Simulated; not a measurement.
# One crystal, many levels of theory: Cs2LiLaBr6 (Fm-3m)

Aim: the gap of Cs2LiLaBr6 (Fm-3m) at several levels of theory on one structure, with the time that each takes.

Method: density functionals, hybrids and G0W0, plane waves, PAW.

## 1. Set-up

The structure is cubic, space group Fm-3m (No. 225). The conventional cell has a = 11.452 Å, b = 11.452 Å, c = 11.452 Å, α = 90.00°, β = 90.00°, γ = 90.00°. Nearest to Cs lie 12 Br at 4.05 Å. Nearest to Li lie 6 Br at 2.80 Å. La has 6 Br at 2.93 Å nearest. Nearest to Br lie 1 Li at 2.80 Å and 1 La at 2.93 Å and 4 Cs at 4.05 Å. Farther neighbours and most contacts between anions are not listed.

Coordinates:

```cif
data_structure
_symmetry_space_group_name_H-M 'Fm-3m'
_symmetry_Int_Tables_number 225
_cell_length_a 11.4521
_cell_length_b 11.4521
_cell_length_c 11.4521
_cell_angle_alpha 90.000
_cell_angle_beta 90.000
_cell_angle_gamma 90.000
_cell_volume 1501.94
loop_
_atom_site_label
_atom_site_type_symbol
_atom_site_symmetry_multiplicity
_atom_site_Wyckoff_symbol
_atom_site_fract_x
_atom_site_fract_y
_atom_site_fract_z
_atom_site_occupancy
Cs1 Cs 8 c 0.25000 0.25000 0.75000 1
Li1 Li 4 b 0.50000 0.00000 0.00000 1
La1 La 4 a 0.00000 0.00000 0.00000 1
Br1 Br 24 e 0.25571 0.00000 0.00000 1
```

The cell and positions are those that the Materials Project relaxed with its own functionals (PBE, PBE+U or r2SCAN), kept fixed. Spin-orbit coupling is left out unless a step names it.

The logs state that the PAW files were generated under PBE.

## 2. LDA on the 4×4×4 mesh

This step: DFT, LDA, plane waves, PAW; PAW set soft_1.

Input file input.yaml:

```yaml
crystal:
  lattice:
    - [0.0, 5.7260410873, 5.7260410873]
    - [5.7260410873, 0.0, 5.7260410873]
    - [5.7260410873, 5.7260410873, 0.0]
  atoms:
    - { symbol: Cs, position: [0.75, 0.75, 0.75] }
    - { symbol: Cs, position: [0.25, 0.25, 0.25] }
    - { symbol: Li, position: [0.5, 0.5, 0.5] }
    - { symbol: La, position: [0.0, 0.0, 0.0] }
    - { symbol: Br, position: [0.744289, 0.255711, 0.255711] }
    - { symbol: Br, position: [0.255711, 0.255711, 0.744289] }
    - { symbol: Br, position: [0.255711, 0.744289, 0.744289] }
    - { symbol: Br, position: [0.255711, 0.744289, 0.255711] }
    - { symbol: Br, position: [0.744289, 0.255711, 0.744289] }
    - { symbol: Br, position: [0.744289, 0.744289, 0.255711] }
kpoints:
  mp_grid: { grid: [4, 4, 4] }
  band_path:
    path:
      - [0.0, 0.0, 0.0]
      - [0.5, 0.0, 0.5]
      - [0.625, 0.25, 0.625]
      - [0.375, 0.375, 0.75]
      - [0.5, 0.5, 0.5]
      - [0.5, 0.25, 0.75]
    npoints: 1
hamiltonian:
  xc: lda
  pseudopotentials: { kind: paw, paw: { folder: soft_1 }, xc_functional: pbe }
scf:
  occupations: { method: fixed }
  n_extra_bands: 7
output:
  eigenvalues: true
  forces: true
  stress: true
  write_density: true
  write_potential: true
  elf: true
  volumetric_format: npy
```

On the command line:

```console
$ dft run input.yaml --threads 2 --pin off --max-ram 92160MiB --backend cuda --events-out ev --progress --plain --runs-dir out --devices 1 --max-vram 13GiB
```

Numbers of over 12 decimals in the logs are rounded to 6 here.

What it wrote:

```text
scf.n_extra_bands = 7 over 37 filled bands (N_el = 74.0): the run solves 44 bands
GPUs: using 1 of 1 available (devices: 1).
Engine: dft, x86_64-unknown-linux-gnu
Pseudopotentials: kind: paw
Pseudopotential: Cs, paw, valence charge 9, recommended cutoff 420 eV (normal), soft_1/Cs.paw
Pseudopotential: Li, paw, valence charge 3, recommended cutoff 420 eV (normal), soft_1/Li.paw
Pseudopotential: La, paw, valence charge 11, recommended cutoff 420 eV (normal), soft_1/La.paw
Pseudopotential: Br, paw, valence charge 7, recommended cutoff 420 eV (normal), soft_1/Br.paw
Functional definition: SPW92
  exchange = slater_x
  correlation = pw_c
device memory: the entry about to start is reckoned to put 4.1 GiB on a device that reports 71.2 GiB free (of which the cap on the GPU budget leaves the run 13.0 GiB)
GPU FFT provider: cuFFT
GPU libraries: cuBLAS 13.8.2, cuFFT 12.4.0, cuSOLVER 12.3.4
Crystal: 10 atoms, lattice volume = 375.486 Å³
Basis set: ecut = 420 eV, 7391 PW (Γ)
Bands: 44, of which v1, the nominal top of the filled ones, is band 37 counted from 1 (36 counted from 0)
Symmetry: 48 space group operations
Space group: Fm-3m (ITA 225), of the structure as read, at distance tolerance 7.2e-5 Å
k-points: 8 of 64
Non-local potential: Cs, projectors of the file, l = 0: 3, l = 1: 2, l = 2: 2, l = 3: 2
Non-local potential: Li, projectors of the file, l = 0: 3, l = 1: 2, l = 2: 1
Non-local potential: La, projectors of the file, l = 0: 3, l = 1: 2, l = 2: 2, l = 3: 3
Non-local potential: Br, projectors of the file, l = 0: 2, l = 1: 2, l = 2: 2
PAW form: soft (Blöchl's): semilocal exchange-correlation on the pseudo side does not see the compensation charge
PAW frozen core: Cs, regenerated for the run's functional, and the local potential with it (the file was generated under x = pbe(κ = 0.804, μ = 0.219515), c = pbe(β = 0.066725))
PAW frozen core: La, regenerated for the run's functional, and the local potential with it (the file was generated under x = pbe(κ = 0.804, μ = 0.219515), c = pbe(β = 0.066725))
PAW frozen core: Br, regenerated for the run's functional, and the local potential with it (the file was generated under x = pbe(κ = 0.804, μ = 0.219515), c = pbe(β = 0.066725))
PAW one-centre angular grid: Cs, 194 points (default); XC on 64 Gauss nodes
PAW one-centre angular grid: Li, 110 points (default); XC on 64 Gauss nodes
PAW one-centre angular grid: La, 590 points (default); XC on 64 Gauss nodes
PAW one-centre angular grid: Br, 110 points (default); XC on 64 Gauss nodes
Initial density: superposition of atomic densities (chi_scale 0.1, normalization cell, long waves kept (reshape's long-wave potential 0.01 eV rms))
Initial wavefunctions: pseudopotential atomic-orbital guess
GPU buffer pool allocated for 216000 grid points (all kernels)
GPU transforms: local potential and band sums: pruned to the plane-wave sphere, on 54×60×60
Functional: x = slater, c = lda
SCF iter   1: F=—  HF=-33475.627652 eV  |F-HF|=—  |Δ(HF+E_count)|=         —  Δρ=1.79e-1  dr2=2.55e2  ethr=3.10e-3  ⟨swp⟩=4.4  Hψ=1095  notcnv=0  defer=20
preconditioner: auto → Resta (q_TF=auto, 2.081 Å⁻¹)  ε∞=10.2  [insulator: Δε(μ)=0.000 eV  Ē_g=4.900 eV  n_scr=58 (ndim 8)  ℏωp=14.8 eV  f_vac=0.001  ε∞_Penn≈10.2]
SCF iter   2: F=—  HF=-33489.438959 eV  |F-HF|=—  |Δ(HF+E_count)|=    1.38e1  Δρ=8.54e-2  dr2=3.84e1  ethr=3.10e-3  ⟨swp⟩=8.0  Hψ=2015  notcnv=0  defer=40
SCF iter   3: F=—  HF=-33477.999288 eV  |F-HF|=—  |Δ(HF+E_count)|=    1.14e1  Δρ=5.59e-2  dr2=1.69e1  ethr=3.10e-3  ⟨swp⟩=4.2  Hψ=990  notcnv=0  defer=30
SCF iter   4: F=—  HF=-33469.733874 eV  |F-HF|=—  |Δ(HF+E_count)|=    8.27e0  Δρ=1.29e-2  dr2=9.93e-1  ethr=3.10e-3  ⟨swp⟩=5.9  Hψ=1329  notcnv=0  defer=29
SCF iter   5: F=—  HF=-33469.301511 eV  |F-HF|=—  |Δ(HF+E_count)|=   4.32e-1  Δρ=3.69e-3  dr2=7.94e-2  ethr=1.34e-3  ⟨swp⟩=4.9  Hψ=1052  notcnv=0  defer=23
SCF iter   6: F=—  HF=-33469.275894 eV  |F-HF|=—  |Δ(HF+E_count)|=   2.56e-2  Δρ=9.15e-4  dr2=8.00e-3  ethr=1.07e-4  ⟨swp⟩=4.0  Hψ=813  notcnv=0  defer=30
SCF iter   7: F=—  HF=-33469.272724 eV  |F-HF|=—  |Δ(HF+E_count)|=   3.17e-3  Δρ=1.72e-4  dr2=2.92e-4  ethr=1.08e-5  ⟨swp⟩=3.6  Hψ=768  notcnv=0  defer=38
SCF iter   8: F=—  HF=-33469.272690 eV  |F-HF|=—  |Δ(HF+E_count)|=   3.42e-5  Δρ=1.35e-4  dr2=1.10e-4  ethr=3.95e-7  ⟨swp⟩=3.0  Hψ=683  notcnv=0  defer=36
SCF iter   9: F=—  HF=-33469.272665 eV  |F-HF|=—  |Δ(HF+E_count)|=   2.51e-5  Δρ=2.36e-5  dr2=4.50e-6  ethr=1.49e-7  ⟨swp⟩=2.0  Hψ=661  notcnv=0  defer=35
SCF iter  10: F=—  HF=-33469.272561 eV  |F-HF|=—  |Δ(HF+E_count)|=   1.04e-4  Δρ=3.21e-6  dr2=9.06e-8  ethr=1.35e-10  ⟨swp⟩=16.6  Hψ=3612  notcnv=0
SCF iter  11: F=-33469.272561 eV  HF=-33469.272561 eV  |F-HF|=2.61e-8  |Δ(HF+E_count)|=   3.64e-8  Δρ=1.88e-6  dr2=3.10e-8  ethr=1.22e-10  ⟨swp⟩=7.1  Hψ=2457  notcnv=0
SCF 1 converged in 11 iterations: F = -33469.272561 eV  dr2 = 3.10e-8
[...]
device memory: the entry about to start is reckoned to put 2.6 GiB on a device that reports 70.8 GiB free (of which the cap on the GPU budget leaves the run 13.0 GiB)
NSCF: frozen V_eff on 6 k-points
SCF converged after 11 iterations
Free energy (F): -33469.272561 eV
Harris-Foulkes:  -33469.272561 eV  (|F-HF|=2.61e-8)
Internal energy: -33469.272561 eV  (E = F + TS)
E sigma→0 (E₀):  -33469.272561 eV
Fermi energy:    1.869685 eV
--- Per-component energies (eV) ---
  E_band       = -447.119768
  E_kinetic    = 1279.419638
  E_local      = -2503.760063  (includes V_loc(G=0)·N_el)
  E_nonlocal   = 441.856880
  E_hartree    = 787.880843
  E_xc         = -1675.929511
  E_vxc        = -1089.837433  (∫ρ·V_xc dr)
  E_paw        = -28418.511261  (= ΣΔE_a)
  E_vpaw       = -150.564302  (= ΣTr[D̂ρ^β])
  E_aug_tail   = 0.000245  (compensation charges beyond the density's cutoff)
  E_ewald      = -3382.331345
  E_core_change = 2.102013  (= ΣΔE_core)
  E_smearing   = -0.000000  (= −TS)
  E_closure    = 0.000000  (closes the sum)
  Σ components = -33469.272561   (vs F -33469.272561, Δ=0.00e0)
--- Forces (eV/Å), atoms counted from 1 ---
  atom   1  Cs    -0.00000000     0.00000000     0.00000000
  atom   2  Cs     0.00000000     0.00000000     0.00000000
  atom   3  Li     0.00000000     0.00000000     0.00000000
  atom   4  La     0.00000000    -0.00000000     0.00000000
  atom   5  Br    -0.10705799    -0.00000000    -0.00000000
  atom   6  Br    -0.00000000     0.00000000    -0.10705799
  atom   7  Br     0.10705799     0.00000000    -0.00000000
  atom   8  Br     0.00000000    -0.10705799    -0.00000000
  atom   9  Br    -0.00000000     0.10705799     0.00000000
  atom  10  Br    -0.00000000    -0.00000000     0.10705799
  max |Σ_I F_I| component: 6.94e-17 eV/Å
--- Stress (GPa, compression-positive) ---
       -2.450546       0.000000       0.000000
       -0.000000      -2.450546      -0.000000
        0.000000      -0.000000      -2.450546
  P = ⅓ Tr σ = -2.4505 GPa (-24.505 kbar)
--- Band table (eV; the first three rows and the last of 8) ---
  k-point 0: bands = [... 33 lower, 1.5697, 1.8697, 1.8697, 1.8697, 5.5478, 5.6251, 5.6251, 5.6251, ... 3 higher]
  k-point 1: bands = [... 33 lower, 1.5525, 1.7153, 1.7153, 1.7712, 5.5546, 5.6122, 5.6122, 5.6342, ... 3 higher]
  k-point 2: bands = [... 33 lower, 1.5411, 1.5562, 1.5562, 1.5599, 5.5597, 5.6047, 5.6047, 5.6350, ... 3 higher]
  k-point 7: bands = [... 33 lower, 1.2498, 1.2767, 1.6174, 1.6174, 5.5644, 5.6084, 5.6197, 5.6197, ... 3 higher]
```

Wall time 9.8 s (1 × NVIDIA H100 80GB HBM3 (shared by 6 runs) with 2 threads of AMD EPYC 7R13 (Zen 3), shared host); peak memory 1.1 GiB.

In the SCF lines HF is the Harris–Foulkes energy and dr2 the Hartree energy of the density residual, in eV; the loop may stop once dr2 is under the threshold and the program's other checks hold. Hψ counts applications of the Hamiltonian.

Numbers from this step:

```yaml
pressure: -2.451 GPa
gap: 3.678 eV
valence_top_at: Γ
conduction_bottom_at: Γ
least_direct_gap: 3.678 eV
```

Over mesh and listed points the gap is 3.678 eV, direct, at k = Γ. The program's warnings for this run: metallic iterate.

## 3. PBEsol on the 4×4×4 mesh

This step: DFT, PBEsol, plane waves, PAW; PAW set soft_1.

Changes to input.yaml since step 2:

```diff
@@ -28,3 +28,3 @@
 hamiltonian:
-  xc: lda
+  xc: pbesol
   pseudopotentials: { kind: paw, paw: { folder: soft_1 }, xc_functional: pbe }
```

What it wrote:

```text
[...]
GPUs: using 1 of 1 available (devices: 1).
[...]
GPU FFT provider: cuFFT
GPU libraries: cuBLAS 13.8.2, cuFFT 12.4.0, cuSOLVER 12.3.4
Crystal: 10 atoms, lattice volume = 375.486 Å³
Basis set: ecut = 420 eV, 7391 PW (Γ), exchange–correlation on 120×120×120 points (8 copies of the dense FFT grid, shifted against one another)
Bands: 44, of which v1, the nominal top of the filled ones, is band 37 counted from 1 (36 counted from 0)
Symmetry: 48 space group operations
[...]
k-points: 8 of 64
[...]
GPU buffer pool allocated for 216000 grid points (all kernels)
[...]
SCF iter   1: F=—  HF=-33979.325295 eV  |F-HF|=—  |Δ(HF+E_count)|=         —  Δρ=1.19e-1  dr2=1.28e2  ethr=3.10e-3  ⟨swp⟩=4.0  Hψ=1118  notcnv=0  defer=20
[...]
atom   5  Br    -0.07489641    -0.00000000    -0.00000000
  atom   6  Br     0.00000000     0.00000000    -0.07489641
  atom   7  Br     0.07489641    -0.00000000     0.00000000
  atom   8  Br     0.00000000    -0.07489641     0.00000000
  atom   9  Br    -0.00000000     0.07489641    -0.00000000
  atom  10  Br     0.00000000     0.00000000     0.07489641
  max |Σ_I F_I| component: 3.47e-17 eV/Å
--- Stress (GPa, compression-positive) ---
       -1.296046      -0.000000       0.000000
        0.000000      -1.296046       0.000000
        0.000000       0.000000      -1.296046
  P = ⅓ Tr σ = -1.2960 GPa (-12.960 kbar)
--- Band table (eV; the first three rows and the last of 8) ---
  k-point 0: bands = [... 33 lower, 1.7507, 2.0457, 2.0457, 2.0457, 5.8303, 5.9051, 5.9051, 5.9051, ... 3 higher]
  k-point 1: bands = [... 33 lower, 1.7334, 1.8948, 1.8948, 1.9486, 5.8364, 5.8921, 5.8921, 5.9141, ... 3 higher]
  k-point 2: bands = [... 33 lower, 1.7212, 1.7371, 1.7371, 1.7405, 5.8411, 5.8850, 5.8850, 5.9165, ... 3 higher]
  k-point 7: bands = [... 33 lower, 1.4365, 1.4606, 1.7982, 1.7982, 5.8454, 5.8886, 5.8999, 5.8999, ... 3 higher]
[key lines of the parts left out:]
SCF converged after 11 iterations
Free energy (F): -33973.638686 eV
Fermi energy:    2.045683 eV
```

Elapsed: 11 s, on 1 × NVIDIA H100 80GB HBM3 (shared by 6 runs) with 2 threads; peak memory 1.1 GiB; 11 s of CPU time.

Numbers from this step:

| Property | Result |
| --- | --- |
| pressure | -1.296 GPa |
| gap | 3.785 eV |
| valence top at | Γ |
| conduction bottom at | Γ |
| least direct gap | 3.785 eV |

Over mesh and listed points the gap is 3.785 eV, direct, at k = Γ. PBEsol against LDA: 3.785 − 3.678 = +0.107 eV, with the same mesh, files and cutoff, and both edges at the same k points. The program's warnings for this run: metallic iterate.

## 4. PBE on the 4×4×4 mesh

Levels along a band path and on the mesh show where this functional puts the band edges.

This step: DFT, PBE, plane waves, PAW; PAW set soft_1.

input.yaml, the sections that differ from step 3:

```yaml
kpoints:
  mp_grid: { grid: [4, 4, 4] }
  band_path:
    path:
      - [[0.0, 0.0, 0.0], [0.5, 0.0, 0.5], [0.625, 0.25, 0.625]]
      - [[0.375, 0.375, 0.75], [0.0, 0.0, 0.0], [0.5, 0.5, 0.5], [0.5, 0.25, 0.75], [0.5, 0.0, 0.5]]
    npoints: 10
hamiltonian:
  xc: pbe
  pseudopotentials: { kind: paw, paw: { folder: soft_1 } }
scf:
  occupations: { method: fermi_dirac, width: 0.02 }
  n_extra_bands: 7
# crystal, output: as in step 3
```

What it wrote:

```text
[...]
GPUs: using 1 of 1 available (devices: 1).
[...]
GPU FFT provider: cuFFT
GPU libraries: cuBLAS 13.8.2, cuFFT 12.4.0, cuSOLVER 12.3.4
Crystal: 10 atoms, lattice volume = 375.486 Å³
Basis set: ecut = 420 eV, 7391 PW (Γ), exchange–correlation on 120×120×120 points (8 copies of the dense FFT grid, shifted against one another)
[...]
k-point 0: bands = [... 33 lower, 1.8499, 2.1427, 2.1427, 2.1427, 5.9352, 6.0070, 6.0070, 6.0070, ... 3 higher]
  k-point 1: bands = [... 33 lower, 1.8328, 1.9957, 1.9957, 2.0474, 5.9404, 5.9953, 5.9953, 6.0156, ... 3 higher]
  k-point 2: bands = [... 33 lower, 1.8239, 1.8373, 1.8373, 1.8425, 5.9445, 5.9882, 5.9882, 6.0216, ... 3 higher]
  k-point 7: bands = [... 33 lower, 1.5439, 1.5649, 1.9006, 1.9006, 5.9482, 5.9917, 6.0022, 6.0022, ... 3 higher]
[key lines of the parts left out:]
SCF converged after 12 iterations
Free energy (F): -34514.703508 eV
Fermi energy:    4.021804 eV
P = ⅓ Tr σ = 0.0001 GPa (0.001 kbar)
```

It took 8 s on 1 × NVIDIA H100 80GB HBM3 (shared by 6 runs) with 2 threads; peak memory 1.2 GiB.

This step gave:

* pressure: 1.15e-4 GPa
* gap: 3.792 eV
* valence top at: Γ
* conduction bottom at: Γ
* least direct gap: 3.792 eV

Over mesh and path the gap is 3.792 eV, direct, at k = Γ. PBE against PBEsol: 3.792 − 3.785 = +0.007 eV, with the same mesh, files and cutoff, and both edges at the same k points.

## 5. PBE+SOC on the 4×4×4 mesh

This run has two-component orbitals with spin-orbit coupling.

This step: DFT, PBE with spin-orbit coupling, plane waves, PAW; PAW set soft_1.

Changes to input.yaml since step 4:

```diff
@@ -20,11 +20,18 @@
     path:
-      - [[0.0, 0.0, 0.0], [0.5, 0.0, 0.5], [0.625, 0.25, 0.625]]
-      - [[0.375, 0.375, 0.75], [0.0, 0.0, 0.0], [0.5, 0.5, 0.5], [0.5, 0.25, 0.75], [0.5, 0.0, 0.5]]
-    npoints: 10
+      - [0.0, 0.0, 0.0]
+      - [0.5, 0.0, 0.5]
+      - [0.625, 0.25, 0.625]
+      - [0.375, 0.375, 0.75]
+      - [0.5, 0.5, 0.5]
+      - [0.5, 0.25, 0.75]
+    npoints: 1
 hamiltonian:
   xc: pbe
-  pseudopotentials: { kind: paw, paw: { folder: soft_1 } }
+  pseudopotentials: { kind: paw_fr, paw: { folder: soft_1 } }
 scf:
-  occupations: { method: fermi_dirac, width: 0.02 }
-  n_extra_bands: 7
+  occupations: { method: fixed }
+  n_extra_bands: 14
+magnetization:
+  noncollinear: true
+  spin_orbit: true
 output:
@@ -33,5 +40 @@
   stress: true
-  write_density: true
-  write_potential: true
-  elf: true
-  volumetric_format: npy
```

What it wrote:

```text
[...]
GPUs: using 1 of 1 available (devices: 1).
[...]
non-collinear run that drives no moment, with spin-orbit: no starting moment large enough to seed its density (crystal.atoms[].spin), no starting occupations that ask for one, no magnetisation constraint and no magnetic field, so the semilocal B_xc is pinned to zero
[...]
k-point 0: bands = [... 70 lower, 2.2374, 2.2374, 2.2374, 2.2374, 5.8724, 5.8724, 5.9615, 5.9615, ... 10 higher]
  k-point 1: bands = [... 70 lower, 2.0991, 2.0991, 2.1209, 2.1209, 5.8731, 5.8731, 5.9472, 5.9472, ... 10 higher]
  k-point 2: bands = [... 70 lower, 1.8881, 1.8881, 1.9816, 1.9816, 5.8741, 5.8741, 5.9390, 5.9390, ... 10 higher]
  k-point 7: bands = [... 70 lower, 1.9276, 1.9276, 1.9446, 1.9446, 5.8750, 5.8750, 5.9235, 5.9235, ... 10 higher]
[key lines of the parts left out:]
SCF converged after 10 iterations
Magnetization: |M| = 0.0000 μB,  M = (+0.0000, +0.0000, +0.0000) μB
Free energy (F): -34530.675066 eV
Fermi energy:    2.237376 eV
P = ⅓ Tr σ = 0.0024 GPa (0.024 kbar)
```

It took 17 s on 1 × NVIDIA H100 80GB HBM3 (shared by 6 runs) with 2 threads; peak memory 1.3 GiB.

This step gave:

```
pressure             : 0.002399 GPa
gap                  : 3.635 eV
valence top at       : Γ
conduction bottom at : Γ
least direct gap     : 3.635 eV
```

Over mesh and listed points the gap is 3.635 eV, direct, at k = Γ. PBE+SOC against PBE: 3.635 − 3.792 = −0.157 eV, with the same mesh, set of files (read in its fully relativistic form for the spin-orbit run) and cutoff, and both edges at the same k points. The spin-orbit run sees mesh and listed points alone, so its gap is an upper bound: the coupling can move an edge off these points, and the change over the zone, its sign included where it is small, is not known. The program's warnings for this run: metallic iterate.

## 6. r2SCAN on the 4×4×4 mesh

r2SCAN is a meta-GGA: it depends on the kinetic-energy density as well as on the density and its gradient.

This step: DFT, r2SCAN, plane waves, PAW; PAW set soft_1.

Changes to input.yaml since step 5:

```diff
@@ -28,10 +28,7 @@
 hamiltonian:
-  xc: pbe
-  pseudopotentials: { kind: paw_fr, paw: { folder: soft_1 } }
+  xc: r2scan
+  pseudopotentials: { kind: paw, paw: { folder: soft_1 } }
 scf:
   occupations: { method: fixed }
-  n_extra_bands: 14
-magnetization:
-  noncollinear: true
-  spin_orbit: true
+  n_extra_bands: 7
 output:
@@ -40 +37,5 @@
   stress: true
+  write_density: true
+  write_potential: true
+  elf: true
+  volumetric_format: npy
```

What it wrote:

```text
[...]
GPUs: using 1 of 1 available (devices: 1).
[...]
GPU FFT provider: cuFFT
GPU libraries: cuBLAS 13.8.2, cuFFT 12.4.0, cuSOLVER 12.3.4
Crystal: 10 atoms, lattice volume = 375.486 Å³
Basis set: ecut = 500 eV, 9505 PW (Γ), exchange–correlation on 240×240×240 points (64 copies of the dense FFT grid, shifted against one another)
[...]
k-point 0: bands = [... 33 lower, 1.4785, 1.7739, 1.7739, 1.7739, 6.1376, 6.2271, 6.2271, 6.2271, ... 3 higher]
  k-point 1: bands = [... 33 lower, 1.4597, 1.6275, 1.6275, 1.6772, 6.1426, 6.2147, 6.2147, 6.2357, ... 3 higher]
  k-point 2: bands = [... 33 lower, 1.4502, 1.4641, 1.4641, 1.4679, 6.1466, 6.2080, 6.2080, 6.2364, ... 3 higher]
  k-point 7: bands = [... 33 lower, 1.1703, 1.1884, 1.5305, 1.5305, 6.1503, 6.2123, 6.2226, 6.2226, ... 3 higher]
[key lines of the parts left out:]
SCF converged after 9 iterations
Free energy (F): -34620.443892 eV
Fermi energy:    1.773893 eV
P = ⅓ Tr σ = -0.5090 GPa (-5.090 kbar)
```

Wall time 8.5 s (1 × NVIDIA H100 80GB HBM3 (shared by 6 runs) with 2 threads); peak memory 1.6 GiB; 10 s of CPU time.

This step gave:

```yaml
pressure: -0.5090 GPa
gap: 4.364 eV
valence_top_at: Γ
conduction_bottom_at: Γ
least_direct_gap: 4.364 eV
```

Over mesh and listed points the gap is 4.364 eV, direct, at k = Γ. r2SCAN against PBE: 4.364 − 3.792 = +0.572 eV. The runs also differ in plane-wave cutoff (420 eV and 500 eV), so how much of this comes from the functional alone is not known.

(Continued in part 2 of 3.)

[Paths, hosts, dates, memory and timing lines, banners, echoed tables and standing remarks are left out of the program output.]

[Logs are printed without paths, hosts, clocks, repeated set-up lines and the standing remarks that a program may print on its own settings, such as how far it seeks lower states.]

[Runs of the session that timed out or met a known fault of the program may be left out.]

[Cells called generated may have been cut or substituted from an entry of the Crystallography Open Database or the Materials Project.]

[Hosts, paths, dates, database ids (printed as entryN), source tags and the programs' standing remarks are cut or masked in the printed files.]

[Where an RPA ε∞ is given, it is that of the G0W0 mesh and is not shown converged in it. Names of k-points follow the symmetry that the program found, which can be lower than the space group named. Band edges on a path are those of the sampled points; other points can move an edge, and change direct to indirect where valleys lie close.]

[Hybrid gaps are those of their k-mesh and are not shown converged in it.]
